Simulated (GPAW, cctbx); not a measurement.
## SnSe under hydrostatic strain (PBE): the mean inner potential

Strain changes the phase that electron holography measures. Question: does V₀ of SnSe scale with the atom density n, as it must for free atoms?

SnSe (Fm-3m, 8 atoms in the cube) is run at 7 fixed lattice constants; settings at the smallest: PBE, 600 eV, 7×7×7 k-points, Fermi–Dirac width 0.02 eV. All densities: GPAW, PBE, all-electron density rebuilt from PAW, static atoms, no spin–orbit coupling; “free” means superposed spherical PBE atoms. V₀ of the crystal comes from an unrelaxed slab of 16 atoms, normal [001] (PBE, 500 eV, 3×3×1 k-points, Fermi–Dirac width 0.02 eV).

| a (Å) | n (atoms per 100 Å³) | V₀ free (V) | V₀ crystal (V) |
| --- | --- | --- | --- |
| 5.8272 | 4.043 | 17.52 | 16.41 |
| 5.9183 | 3.859 | 16.72 | 15.65 |
| 6.0700 | 3.577 | 15.50 | 14.49 |
| 6.1489 | 3.441 | 14.91 | 13.93 |
| 6.2278 | 3.312 | 14.35 | 13.39 |
| 6.3128 | 3.180 | 13.78 | 12.85 |

**Problem.** Fit V₀ of the crystal against n and predict it at a = 5.9972 Å.

Take x = n − 3.6. Least squares by hand for V₀ = A + B·x, n = 6: Σx = -0.1880, Σy = 86.720, Σx² = 0.54848, Σxy = -0.478. B = (nΣxy − ΣxΣy)/(nΣx² − (Σx)²) = 4.126, A = (Σy − BΣx)/n = 14.583. Residuals: 0.00, 0.00, 0.00, 0.00, 0.00, 0.00 V.

At x = 0.109 the line gives 15.03 V.

The withheld run gives 15.03 V: the line misses by +0.01 V, on a range of 3.56 V across the series. Its full row: a (Å) 5.9972, n (atoms per 100 Å³) 3.709, V₀ free (V) 16.07, V₀ crystal (V) 15.03.

Free atoms give V₀ ∝ n exactly (4.333 V per unit of n). The crystal follows n^1.02, close to proportion. Bonding and surfaces lower V₀ by 7 % at the largest cell and 6 % at the smallest. The slab's surface dipoles are part of these values.

Wall times in the study that this comes from, which may hold more runs than are used here (SnSe), on shared hosts:

| program | run | level | atoms | k-mesh | cutoff | hardware | runs | wall time |
| --- | --- | --- | --- | --- | --- | --- | --- | --- |
| GPAW | SCF and density | PBE | 2 | 7×7×7 | 600 eV | 4 MPI ranks of Arm Neoverse N1 | 4 | 9.1 to 9.3 s each |
| cctbx | structure factors | – | – | – | – | 1 thread of Arm Neoverse N1 | 7 | 0.42 to 0.59 s each |
| GPAW | slab of the crystal | PBE | – | 3×3×1 | 500 eV | 4 MPI ranks of Arm Neoverse N1 | 7 | 85 s to 2.2 min each |
| GPAW | SCF and density | PBE | 2 | 6×6×6 | 600 eV | 4 MPI ranks of Arm Neoverse N1 | 3 | 8.7 to 12 s each |

Each time is that of one step. Some steps read the files of earlier runs, which need not all be listed here.
